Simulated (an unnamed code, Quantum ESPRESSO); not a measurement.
**SiC (001), zinc blende: a film clamped to its substrate**

A thin film takes the in-plane lattice of its substrate and is free along the normal. How do the free axis and the stress follow the misfit? The strained cell has c along the film normal; unstrained it is a = 3.0808 Å, b = 3.0808 Å, c = 4.3569 Å, α = 90.00°, β = 90.00°, γ = 90.00°, with 4 atoms.

Calculated with Quantum ESPRESSO 7.5, PBEsol, GBRV 1.5 ultrasoft potentials, cutoff 680 eV, Fermi–Dirac smearing 0.02 eV, k-mesh 9×9×6, no spin polarisation, no spin-orbit coupling.

Relaxed positions at 0 %:

```
atom       x       y       z
  Si  0.0000  0.0000  0.0000
  Si  0.5000  0.5000  0.5000
   C  0.5000  0.0000  0.7500
   C  0.0000  0.5000  0.2500
```

```
ε∥ (%)   a (Å)   c (Å)  ε⊥ (%)  σ (GPa, tension positive)
    −3  2.9883  4.4455   2.034                     −14.36
    −2  3.0191  4.4166   1.372                      −9.24
     0  3.0808  4.3569   0.000                      −0.01
     1  3.1116  4.3257  −0.715                       4.16
     2  3.1424  4.2937  −1.449                       8.04
     3  3.1732  4.2610  −2.201                      11.68
```

**Question.** A film of this kind shows the reflection with d = c/4 at 2θ = 89.229° (Cu Kα1, λ = 1.5406 Å). What are its in-plane strain and stress?

Least squares with y = y0 + y1 ε + y2 ε² (ε in %) gives ε⊥ = −0.001 + (−0.7056) ε + (−0.0093) ε² and σ = −0.02 + (4.333) ε + (−0.147) ε² GPa. The linear terms put the ratio of free to applied strain at −0.706 and the biaxial modulus at 433 GPa.

Bragg's law gives c = 4λ/(2 sin θ) = 4.3871 Å, so ε⊥ = 0.694 %. Solving the quadratic for the root near zero gives ε∥ = −1.00 % and σ = −4.48 GPa. The run was made at −1 % and its stress is −4.46 GPa.

For a cubic crystal strained in (001), ε⊥/ε∥ = −R with R = 2C12/C11, the modulus is C11 + C12 − 2C12²/C11 = C11(1 + R/2 − R²/2), so C11 = 393 GPa and C12 = 139 GPa.

The negative ε² term means that the crystal stiffens in compression and softens in tension.

The same fit over all rows at other levels or in other programs gives the strain ratio = −0.701 with PBEsol (Quantum ESPRESSO, PseudoDojo), −0.705 with LDA (Quantum ESPRESSO, GBRV) and −0.708 with PBEsol (unnamed code).

Wall times in the study that this comes from, which may hold more runs than are used here (SiC), on shared hosts:

| program | run | level | atoms | k-mesh | cutoff | hardware | runs | wall time |
| --- | --- | --- | --- | --- | --- | --- | --- | --- |
| unnamed code | cell relaxation | PBEsol | 2 | 11×11×11 | 600 eV | 8 threads of Arm Neoverse V1 | 1 | 1.6 s |
| unnamed code | cell relaxation and bands | PBEsol | 4 | 9×9×6 | 600 eV | 8 threads of Arm Neoverse V1 | 7 | 4.3 to 6.4 s each |

[Logs are printed without paths, hosts, clocks, repeated set-up lines and the standing remarks that a program may print on its own settings, such as how far it seeks lower states.]
